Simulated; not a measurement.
```cif
data_sntes
_symmetry_space_group_name_H-M 'P 1'
_symmetry_Int_Tables_number 1
_cell_length_a 3.8468
_cell_length_b 3.8468
_cell_length_c 35.7318
_cell_angle_alpha 90.000
_cell_angle_beta 90.000
_cell_angle_gamma 120.000
_cell_volume 457.92
loop_
_atom_site_label
_atom_site_type_symbol
_atom_site_fract_x
_atom_site_fract_y
_atom_site_fract_z
_atom_site_occupancy
Te1 Te 0.66667 0.33333 0.45338 1
Sn2 Sn 0.00000 0.00000 0.50673 1
S3 S 0.33333 0.66667 0.54662 1
_calc_subject 'The 1T-SnSTe monolayer under a gate'
_calc_method 'plane-wave DFT, PBE-D3(BJ), built-in PAW (and 2 further levels or steps)'
_calc_program 'unnamed code'
_calc_settings_of_one_run 'cutoff 420 eV, 48×48×1 k-mesh, Fermi-Dirac occupations, smearing width 0.02585 eV, 1 layers, stack 1T-SnSTe monolayer, gates one, above, added electrons 0, PAW set soft 2, distance from the layer to a gate 5 Å'
_calc_cost '10 runs, 18 min in all on 4 threads of Arm Neoverse V2, shared host (the runs of this entry)'
_calc_notes 'Spin-orbit coupling is left out, which matters for the bands of elements this heavy.'
_calc_gap_with_uncharged_gates 'none'
_calc_gate_voltage_at_15x1e13_holes_per_cm2 '-11.58 V'
_calc_fermi_level_shift_at_15x1e13_holes_per_cm2 '-0.21 eV'
_calc_gate_voltage_at_15x1e13_electrons_per_cm2 '+10.72 V'
_calc_fermi_level_shift_at_15x1e13_electrons_per_cm2 '+0.18 eV'
_calc_total_capacitance_near_11p5x1e13_holes_per_cm2 '2.05 µF/cm²'
_calc_mean_quantum_capacitance_near_11p5x1e13_holes_per_cm2 '110 µF/cm²'
```

[Logs are printed without paths, hosts, clocks, repeated set-up lines and the standing remarks that a program may print on its own settings, such as how far it seeks lower states.]

[Hosts, paths, dates, database ids (printed as entryN), source tags and the programs' standing remarks are cut or masked in the printed files.]

[Maps of the electrostatic potential energy from the program leave out the sawtooth potential of an applied field or a dipole correction, so their vacuum need not be flat; planar profiles and work functions include it.]
